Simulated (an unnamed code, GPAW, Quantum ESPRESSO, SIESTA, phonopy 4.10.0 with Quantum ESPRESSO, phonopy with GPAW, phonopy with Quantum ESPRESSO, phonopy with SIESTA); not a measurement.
# Ba3Al (Pm-3m): modes at Γ in several programs

Aim: the zone-centre modes of Ba3Al (Pm-3m) from the forces on displaced atoms, in more than one program.

Main program and level: Quantum ESPRESSO 7.5; DFT LDA, scalar-relativistic, plane waves, JTH PAW pseudopotentials (first level).

The structure was built from a prototype and need not be the compound's stable phase.

## Step 1: The starting structure

It takes space group Pm-3m (No. 221, cubic). The conventional cell has a = 5.821 Å, b = 5.821 Å, c = 5.821 Å, α = 90.00°, β = 90.00°, γ = 90.00°. Nearest to Al lie 12 Ba at 4.12 Å. Nearest to Ba lie 4 Al at 4.12 Å and 8 Ba at 4.12 Å. Farther neighbours are not listed.

## Step 2: A first look

A cheap run with smearing and empty bands tells whether the crystal has a gap, which sets the smearing width and the k meshes later on.

This step: DFT LDA, scalar-relativistic, plane waves, PAW; PAW set soft_1 (unnamed code).

The input, input.yaml:

```yaml
crystal:
  lattice:
    - [5.82140328, 0.0, 0.0]
    - [0.0, 5.82140328, 0.0]
    - [0.0, 0.0, 5.82140328]
  atoms:
    - { symbol: Al, position: [0.0, 0.0, 0.0] }
    - { symbol: Ba, position: [0.0, 0.5, 0.5] }
    - { symbol: Ba, position: [0.5, 0.0, 0.5] }
    - { symbol: Ba, position: [0.5, 0.5, 0.0] }
kpoints:
  mp_grid: { grid: [4, 4, 4] }
hamiltonian:
  xc: lda
  pseudopotentials: { kind: paw, paw: { folder: soft_1 }, xc_functional: pbe }
scf:
  occupations: { method: gaussian, width: 0.1 }
output:
  forces: true
  stress: true
  eigenvalues: true
```

Launch:

```bash
dft run input.yaml --threads 4 --pin off --max-ram 9216MiB --backend cpu --events-out ev --progress --plain --runs-dir out
```

Numbers of over 12 decimals in the logs are rounded to 6 here.

The log of the run:

```text
Engine: dft, aarch64-unknown-linux-gnu
Pseudopotentials: kind: paw
Pseudopotential: Al, paw, valence charge 3, recommended cutoff 420 eV (normal), soft_1/Al.paw
Pseudopotential: Ba, paw, valence charge 10, recommended cutoff 420 eV (normal), soft_1/Ba.paw
Functional definition: SPW92
  exchange = slater_x
  correlation = pw_c
Crystal: 4 atoms, lattice volume = 197.280 Å³
Basis set: ecut = 420 eV, 3887 PW (Γ)
Bands: 21, of which v1, the nominal top of the filled ones, is band 17 counted from 1 (16 counted from 0)
Symmetry: 48 space group operations
Space group: Pm-3m (ITA 221), of the structure as read, at distance tolerance 5.8e-5 Å
k-points: 10 of 64
Non-local potential: Al, projectors of the file, l = 0: 2, l = 1: 2, l = 2: 1
Non-local potential: Ba, projectors of the file, l = 0: 3, l = 1: 2, l = 2: 2, l = 3: 2
PAW form: soft (Blöchl's): semilocal exchange-correlation on the pseudo side does not see the compensation charge
[...]
E_smearing   = -0.033194  (= −TS)
  E_closure    = 0.000000  (closes the sum)
  Σ components = -17851.497897   (vs F -17851.497897, Δ=0.00e0)
--- Forces (eV/Å), atoms counted from 1 ---
  atom   1  Al     0.00000000    -0.00000000     0.00000000
  atom   2  Ba     0.00000000     0.00000000     0.00000000
  atom   3  Ba     0.00000000    -0.00000000     0.00000000
  atom   4  Ba    -0.00000000     0.00000000     0.00000000
  max |Σ_I F_I| component: 9.40e-30 eV/Å
--- Stress (GPa, compression-positive) ---
       -3.048234       0.000000       0.000000
        0.000000      -3.048234       0.000000
        0.000000       0.000000      -3.048234
  P = ⅓ Tr σ = -3.0482 GPa (-30.482 kbar)
--- Band table (eV; the first three rows and the last of 10) ---
  k-point 0: bands = [... 13 lower, 4.1308, 5.7454, 5.7454, 5.9963, 5.9963, 5.9963, 6.7238, 6.7238]
  k-point 1: bands = [... 13 lower, 4.3399, 5.1516, 5.8812, 5.8812, 6.1429, 6.1768, 6.8179, 6.9612]
  k-point 2: bands = [... 13 lower, 4.0426, 5.3452, 5.7577, 5.7577, 6.3452, 6.8904, 7.4580, 7.4986]
  k-point 9: bands = [... 13 lower, 5.3052, 5.3052, 5.3052, 6.0481, 6.0481, 6.0481, 7.7390, 7.7390]
[key lines of the parts left out:]
SCF converged after 8 iterations
Free energy (F): -17851.497897 eV
Fermi energy:    5.847032 eV
```

Elapsed: 1.4 s, on 4 threads of Arm Neoverse N1, shared host; peak memory 0.44 GiB.

Worked out from the results:

```
pressure          : -3.048 GPa
volume per atom   : 49.32 Å³
gap on the k-mesh : 0 eV
```

No gap opens on this mesh, so smearing is kept; the start stands at -3.0 GPa.

## Step 3: The level's own cell, Quantum ESPRESSO LDA

A level has its own equilibrium cell, which is sought here; levels that aren't relaxed below take the first one's cell. Plane waves with JTH PAW potentials: the basis doesn't move with the atoms and converges with the cutoff.

This step: DFT LDA, scalar-relativistic, plane waves, JTH PAW pseudopotentials (Quantum ESPRESSO 7.5).

The input, relax.py:

```python
import os
import numpy as np
from ase.io import read, write
from ase.calculators.espresso import Espresso, EspressoProfile
from ase.constraints import FixSymmetry
from ase.optimize import BFGS
from ase.filters import FrechetCellFilter

def calculator(label):
    return Espresso(profile=EspressoProfile(command='mpirun -n 4 pw.x -nk 4', pseudo_dir=os.path.abspath('pseudo')), directory=label,
                    pseudopotentials={'Al': 'Al.upf', 'Ba': 'Ba.upf'}, kpts=(8, 8, 8),
                    input_data=dict(ecutwfc=54.0, ecutrho=270.0, occupations='smearing', smearing='fd', degauss=0.00735, conv_thr=1e-10,
                                    mixing_beta=0.7, electron_maxstep=200, tprnfor=True, tstress=True, disk_io='none'))

atoms = read('POSCAR')
atoms.set_constraint(FixSymmetry(atoms, symprec=1e-3))
atoms.calc = calculator('relax')
opt = BFGS(FrechetCellFilter(atoms), trajectory='relax.traj')
if not opt.run(fmax=0.002, steps=80):
    raise RuntimeError('relaxation not converged')
print('cell', atoms.cell.cellpar().round(4), 'volume per atom', round(atoms.get_volume() / len(atoms), 4))
```

The input, POSCAR:

```
Al Ba
 1.0000000000000000
     5.8214032800000002    0.0000000000000000    0.0000000000000000
     0.0000000000000000    5.8214032800000002    0.0000000000000000
     0.0000000000000000    0.0000000000000000    5.8214032800000002
 Al  Ba 
   1   3
Direct
  0.0000000000000000  0.0000000000000000  0.0000000000000000
  0.0000000000000000  0.5000000000000000  0.5000000000000000
  0.5000000000000000  0.0000000000000000  0.5000000000000000
  0.5000000000000000  0.5000000000000000  0.0000000000000000
```

Launch:

```bash
python relax.py
```

The log of the run:

```text
[clock times left out]
Step          Energy          fmax
BFGS:    0   -17800.763793        0.862470
BFGS:    1   -17800.795182        0.837622
BFGS:    2   -17801.157924        0.343502
BFGS:    3   -17801.209271        0.111895
BFGS:    4   -17801.214569        0.009138
BFGS:    5   -17801.214601        0.000249
cell [ 5.3741  5.3741  5.3741 90.     90.     90.    ] volume per atom 38.8031
```

Step by step:

```
step  energy less that of the first step (eV)  volume (Å³)
   1                                   0.0000       197.28
   2                                  -0.0314       195.47
   3                                  -0.3941       168.24
   4                                  -0.4455       151.58
   5                                  -0.4508       155.51
   6                                  -0.4508       155.21
```

```
conventional cell, symmetrised  before  after   change
                         a (Å)   5.821  5.374   -7.7 %
                         b (Å)   5.821  5.374   -7.7 %
                         c (Å)   5.821  5.374   -7.7 %
              volume (Å³/atom)   49.32  38.80  -21.3 %
```

The relaxed structure:

```cif
data_structure
_symmetry_space_group_name_H-M 'P 1'
_symmetry_Int_Tables_number 1
_cell_length_a 5.3741
_cell_length_b 5.3741
_cell_length_c 5.3741
_cell_angle_alpha 90.000
_cell_angle_beta 90.000
_cell_angle_gamma 90.000
_cell_volume 155.21
loop_
_atom_site_label
_atom_site_type_symbol
_atom_site_fract_x
_atom_site_fract_y
_atom_site_fract_z
_atom_site_occupancy
Al1 Al 0.00000 0.00000 0.00000 1
Ba2 Ba 0.00000 0.50000 0.50000 1
Ba3 Ba 0.50000 0.00000 0.50000 1
Ba4 Ba 0.50000 0.50000 0.00000 1
```

Worked out from the results:

| Quantity | Value |
| --- | --- |
| volume per atom | 38.80 Å³ |

The cutoff is raised for this step, since the stress converges more slowly than the forces and a low one would shrink the cell.

## Step 4: Forces on displaced atoms, Quantum ESPRESSO LDA (own cell)

At the zone centre all cells move alike, so single atoms of the unit cell are moved, by 0.02 Å along the few directions that symmetry leaves unlike.

The input, forces.py:

```python
import os
import numpy as np
from ase.io import read, write
from ase.calculators.espresso import Espresso, EspressoProfile
from glob import glob

def calculator(label):
    return Espresso(profile=EspressoProfile(command='mpirun -n 4 pw.x -nk 4', pseudo_dir=os.path.abspath('pseudo')), directory=label,
                    pseudopotentials={'Al': 'Al.upf', 'Ba': 'Ba.upf'}, kpts=(8, 8, 8),
                    input_data=dict(ecutwfc=40.0, ecutrho=200.0, occupations='smearing', smearing='fd', degauss=0.00735, conv_thr=1e-10,
                                    mixing_beta=0.7, electron_maxstep=200, tprnfor=True, tstress=False, disk_io='none'))

forces = []
for name in sorted(glob('POSCAR-*')):
    atoms = read(name, format='vasp')
    atoms.calc = calculator(name.replace('POSCAR', 'disp'))
    forces.append(atoms.get_forces())
    print(name, 'energy', round(atoms.get_potential_energy(), 6), 'eV  largest force', round(float(abs(forces[-1]).max()), 5), 'eV/A', flush=True)
np.save('forces.npy', np.array(forces))
```

The input, POSCAR:

```
Al Ba
 1.0000000000000000
     5.3741367000000002    0.0000000000000000    0.0000000000000000
     0.0000000000000000    5.3741367000000002    0.0000000000000000
     0.0000000000000000    0.0000000000000000    5.3741367000000002
 Al  Ba 
   1   3
Direct
  0.0000000000000000  0.0000000000000000  0.0000000000000000
  0.0000000000000000  0.5000000000000000  0.5000000000000000
  0.5000000000000000  0.0000000000000000  0.5000000000000000
  0.5000000000000000  0.5000000000000000  0.0000000000000000
```

The input, displace.py:

```python
import phonopy
from phonopy.interface.calculator import read_crystal_structure, write_supercells_with_displacements

cell, info = read_crystal_structure('POSCAR', interface_mode='vasp')
ph = phonopy.Phonopy(cell, supercell_matrix=[1, 1, 1], primitive_matrix='P')
ph.generate_displacements(distance=0.02)
write_supercells_with_displacements('vasp', ph.supercell, ph.supercells_with_displacements)
ph.save('phonopy_disp.yaml')
print(len(ph.supercells_with_displacements), 'displaced supercells of', len(ph.supercell), 'atoms')
```

Launch:

```bash
python displace.py
python forces.py
```

The log of the run:

```text
POSCAR-001 energy -17801.21088 eV  largest force 0.01737 eV/A
POSCAR-002 energy -17801.210728 eV  largest force 0.03611 eV/A
```

The largest force components lie between 0.017 and 0.036 eV/Å. The forces are taken at 40 Ry, well under the cutoff of the relaxation, so they carry a larger basis error.

## Step 5: Force constants by phonopy, Quantum ESPRESSO LDA (own cell)

Forces over shifts give the constants, symmetry fills in the rest, and the drift of the forces is removed so that the acoustic modes vanish at Γ.

The input, phonons.py:

```python
import numpy as np
import phonopy

ph = phonopy.load('phonopy_disp.yaml', produce_fc=False, is_nac=False)
f = np.load('forces.npy')
ph.forces = f - f.mean(axis=1, keepdims=True)
ph.produce_force_constants()
ph.symmetrize_force_constants()
ph.run_qpoints([[0, 0, 0]])
print('THz', np.round(ph.qpoints.frequencies[0], 3))
ph.set_irreps([0, 0, 0], degeneracy_tolerance=0.05)
ph.show_irreps()
```

Launch:

```bash
python phonons.py
```

The log of the run:

```text
THz [-0.389 -0.389 -0.389 -0.     0.     0.     2.571  2.571  2.571  2.902
  2.902  2.902]

-------------------------------
  Irreducible representations
-------------------------------
q-point: [0. 0. 0.]
Point group: m-3m
Point group at q-point: m-3m

Original rotation matrices:

     1         2         3         4         5         6
 --------  --------  --------  --------  --------  --------
  1  0  0  -1  0  0   0 -1  0   0  1  0  -1  0  0   1  0  0
  0  1  0   0 -1  0   1  0  0  -1  0  0   0 -1  0   0  1  0
  0  0  1   0  0 -1   0  0  1   0  0 -1   0  0  1   0  0 -1

     7         8         9        10        11        12
 --------  --------  --------  --------  --------  --------
  0  1  0   0 -1  0   1  0  0  -1  0  0   0 -1  0   0  1  0
 -1  0  0   1  0  0   0 -1  0   0  1  0  -1  0  0   1  0  0
  0  0  1   0  0 -1   0  0 -1   0  0  1   0  0 -1   0  0  1

    13        14        15        16        17        18
 --------  --------  --------  --------  --------  --------
 -1  0  0   1  0  0   0  1  0   0 -1  0   0  0  1   0  0 -1
  0  1  0   0 -1  0   1  0  0  -1  0  0   1  0  0  -1  0  0
  0  0 -1   0  0  1   0  0 -1   0  0  1   0  1  0   0 -1  0

    19        20        21        22        23        24
 --------  --------  --------  --------  --------  --------
  0  0  1   0  0 -1   0  0  1   0  0 -1   0  0  1   0  0 -1
  0 -1  0   0  1  0  -1  0  0   1  0  0   0  1  0   0 -1  0
  1  0  0  -1  0  0   0 -1  0   0  1  0  -1  0  0   1  0  0

    25        26        27        28        29        30
 --------  --------  --------  --------  --------  --------
  0  0 -1   0  0  1   0  0 -1   0  0  1   0  0 -1   0  0  1
  1  0  0  -1  0  0   0 -1  0   0  1  0  -1  0  0   1  0  0
  0 -1  0   0  1  0  -1  0  0   1  0  0   0  1  0   0 -1  0

    31        32        33        34        35        36
 --------  --------  --------  --------  --------  --------
  0  0 -1   0  0  1   0  1  0   0 -1  0   1  0  0  -1  0  0
[...]
37        38        39        40        41        42
 --------  --------  --------  --------  --------  --------
[...]
43        44        45        46        47        48
 --------  --------  --------  --------  --------  --------
[...]
Transformation matrix:

 1.000  0.000  0.000
 0.000  1.000  0.000
 0.000  0.000  1.000

Rotation matrices after transformation matrix:

     E         i        C4        S4       C4^2       sgh
 --------  --------  --------  --------  --------  --------
[...]
C4        S4       C4^2       sgh       C2        sgd
 --------  --------  --------  --------  --------  --------
[...]
C4^2       sgh       C2        sgd       C3        S6
 --------  --------  --------  --------  --------  --------
[...]
C2        sgd       C3        S6        C4        S4
 --------  --------  --------  --------  --------  --------
[...]
C3        S6        C2        sgd       C3        S6
 --------  --------  --------  --------  --------  --------
[...]
C4        S4        C3        S6        C4        S4
 --------  --------  --------  --------  --------  --------
[...]
0  1  0   0 -1  0   0  0  1   0  0 -1   0  0  1   0  0 -1
  1  0  0  -1  0  0   1  0  0  -1  0  0   0 -1  0   0  1  0

    C3        S6        C2        sgd       C3        S6
 --------  --------  --------  --------  --------  --------
  0 -1  0   0  1  0  -1  0  0   1  0  0   0 -1  0   0  1  0
  0  0  1   0  0 -1   0  0  1   0  0 -1   0  0 -1   0  0  1
 -1  0  0   1  0  0   0  1  0   0 -1  0   1  0  0  -1  0  0

    C2        sgd       C3        S6        C4        S4
 --------  --------  --------  --------  --------  --------
 -1  0  0   1  0  0   0  1  0   0 -1  0   1  0  0  -1  0  0
  0  0 -1   0  0  1   0  0 -1   0  0  1   0  0 -1   0  0  1
  0 -1  0   0  1  0  -1  0  0   1  0  0   0  1  0   0 -1  0

Character table:

  1 (  -0.389): T2u
    ( 3,   0.0) ( 3, 180.0) ( 1, 180.0) ( 1,   0.0) ( 1, 180.0) ( 1,   0.0)
    ( 1, 180.0) ( 1,   0.0) ( 1, 180.0) ( 1,   0.0) ( 1,   0.0) ( 1, 180.0)
    ( 1, 180.0) ( 1,   0.0) ( 1,   0.0) ( 1, 180.0) ( 0,   0.0) ( 0,   0.0)
    ( 1,   0.0) ( 1, 180.0) ( 0,   0.0) ( 0,   0.0) ( 1, 180.0) ( 1,   0.0)
    ( 0,   0.0) ( 0,   0.0) ( 1,   0.0) ( 1, 180.0) ( 0,   0.0) ( 0,   0.0)
    ( 1, 180.0) ( 1,   0.0) ( 0,   0.0) ( 0,   0.0) ( 1, 180.0) ( 1,   0.0)
    ( 0,   0.0) ( 0,   0.0) ( 1,   0.0) ( 1, 180.0) ( 0,   0.0) ( 0,   0.0)
    ( 1,   0.0) ( 1, 180.0) ( 0,   0.0) ( 0,   0.0) ( 1, 180.0) ( 1,   0.0)

  4 (  -0.000): T1u
    ( 3,   0.0) ( 3, 180.0) ( 1,   0.0) ( 1, 180.0) ( 1, 180.0) ( 1,   0.0)
    ( 1,   0.0) ( 1, 180.0) ( 1, 180.0) ( 1,   0.0) ( 1, 180.0) ( 1,   0.0)
    ( 1, 180.0) ( 1,   0.0) ( 1, 180.0) ( 1,   0.0) ( 0,   0.0) ( 0,   0.0)
    ( 1, 180.0) ( 1,   0.0) ( 0,   0.0) ( 0,   0.0) ( 1,   0.0) ( 1, 180.0)
    ( 0,   0.0) ( 0,   0.0) ( 1, 180.0) ( 1,   0.0) ( 0,   0.0) ( 0,   0.0)
    ( 1,   0.0) ( 1, 180.0) ( 0,   0.0) ( 0,   0.0) ( 1,   0.0) ( 1, 180.0)
    ( 0,   0.0) ( 0,   0.0) ( 1, 180.0) ( 1,   0.0) ( 0,   0.0) ( 0,   0.0)
    ( 1, 180.0) ( 1,   0.0) ( 0,   0.0) ( 0,   0.0) ( 1,   0.0) ( 1, 180.0)

  7 (   2.571): T1u
[...]
10 (   2.902): T1u
    ( 3,   0.0) ( 3, 180.0) ( 1,   0.0) ( 1, 180.0) ( 1, 180.0) ( 1,   0.0)
    ( 1,   0.0) ( 1, 180.0) ( 1, 180.0) ( 1,   0.0) ( 1, 180.0) ( 1,   0.0)
    ( 1, 180.0) ( 1,   0.0) ( 1, 180.0) ( 1,   0.0) ( 0,   0.0) ( 0,   0.0)
    ( 1, 180.0) ( 1,   0.0) ( 0,   0.0) ( 0,   0.0) ( 1,   0.0) ( 1, 180.0)
    ( 0,   0.0) ( 0,   0.0) ( 1, 180.0) ( 1,   0.0) ( 0,   0.0) ( 0,   0.0)
    ( 1,   0.0) ( 1, 180.0) ( 0,   0.0) ( 0,   0.0) ( 1,   0.0) ( 1, 180.0)
    ( 0,   0.0) ( 0,   0.0) ( 1, 180.0) ( 1,   0.0) ( 0,   0.0) ( 0,   0.0)
    ( 1, 180.0) ( 1,   0.0) ( 0,   0.0) ( 0,   0.0) ( 1,   0.0) ( 1, 180.0)
```

Worked out from the results:

* highest optical zone-centre mode (no LO-TO term): 96.81 cm⁻¹
* lowest optical zone-centre mode: -12.97 cm⁻¹

No LO-TO term; unit eigenvectors of the mass-weighted matrix. The modes at Γ (shares of kinetic energy by element, %) (negative means imaginary):

```
mode  frequency (cm⁻¹)  symmetry  Al %  Ba %
   1             -13.0       T2u     0   100
   2             -13.0       T2u     0   100
   3             -13.0       T2u     0   100
   4               0.0       T1u     6    94
   5               0.0       T1u     6    94
   6               0.0       T1u     6    94
   7              85.8       T1u     3    97
   8              85.8       T1u     3    97
   9              85.8       T1u     3    97
  10              96.8       T1u    91     9
  11              96.8       T1u    91     9
  12              96.8       T1u    91     9
```

Displacements in mode 2 (-13.0 cm⁻¹), the largest set to 1:
```
Al1  0.00  0.00  0.00
Ba2  0.00 -0.30 -1.00
Ba3 -0.31  0.00  1.00
Ba4  0.31  0.30  0.00
```

Displacements in mode 12 (96.8 cm⁻¹), the largest set to 1:
```
Al1  0.00  1.00 -0.27
Ba2  0.00 -0.10  0.03
Ba3  0.00  0.00  0.03
Ba4  0.00 -0.10  0.00
```

The lowest optical mode at Γ is imaginary, 13i cm⁻¹.

## Step 6: Relaxing the cell, GPAW LDA

A level has its own equilibrium cell, which is sought here; levels that aren't relaxed below take the first one's cell. Plane waves don't move with the atoms and converge with the cutoff; the PAW setups add fixed atomic parts.

This step: DFT LDA, scalar-relativistic, plane waves, GPAW PAW setups (GPAW 26.7.0).

The input, relax.py:

```python
import os
import numpy as np
from ase.io import read, write
from gpaw import GPAW, PW, FermiDirac
from ase.constraints import FixSymmetry
from ase.optimize import BFGS
from ase.filters import FrechetCellFilter

def calculator(label):
    return GPAW(mode=PW(650), xc='LDA', kpts={'size': (8, 8, 8), 'gamma': True}, occupations=FermiDirac(0.1),
                convergence={'forces': 1e-4, 'density': 1e-7}, maxiter=200, txt=label + '.txt')

atoms = read('POSCAR')
atoms.set_constraint(FixSymmetry(atoms, symprec=1e-3))
atoms.calc = calculator('relax')
opt = BFGS(FrechetCellFilter(atoms), trajectory='relax.traj')
if not opt.run(fmax=0.002, steps=80):
    raise RuntimeError('relaxation not converged')
print('cell', atoms.cell.cellpar().round(4), 'volume per atom', round(atoms.get_volume() / len(atoms), 4))
```

POSCAR is that of step 4.

Launch:

```bash
mpirun -n 4 gpaw python relax.py
```

The log of the run:

```text
[clock times left out]
Step          Energy          fmax
BFGS:    0      -10.858317        0.006336
BFGS:    1      -10.858320        0.006015
BFGS:    2      -10.858345        0.000060
cell [ 5.3765  5.3765  5.3765 90.     90.     90.    ] volume per atom 38.8551
cell [ 5.3765  5.3765  5.3765 90.     90.     90.    ] volume per atom 38.8551
cell [ 5.3765  5.3765  5.3765 90.     90.     90.    ] volume per atom 38.8551
cell [ 5.3765  5.3765  5.3765 90.     90.     90.    ] volume per atom 38.8551
```

Little changed from the start: no atom moved by 0.005 Å and no cell edge by 0.1 %.

Numbers from this step:

- volume per atom: 38.86 Å³

Its volume is 0.1 % above that of the first level. The cutoff is raised for this step, since the stress converges more slowly than the forces and a low one would shrink the cell.

(Part 1 of 3 ends here.)

[Host names and launcher messages were left out of these logs when they were recorded.]

[Logs are printed without paths, hosts, clocks, repeated set-up lines and the standing remarks that a program may print on its own settings, such as how far it seeks lower states.]

[Hosts, paths, dates, database ids (printed as entryN), source tags and the programs' standing remarks are cut or masked in the printed files.]
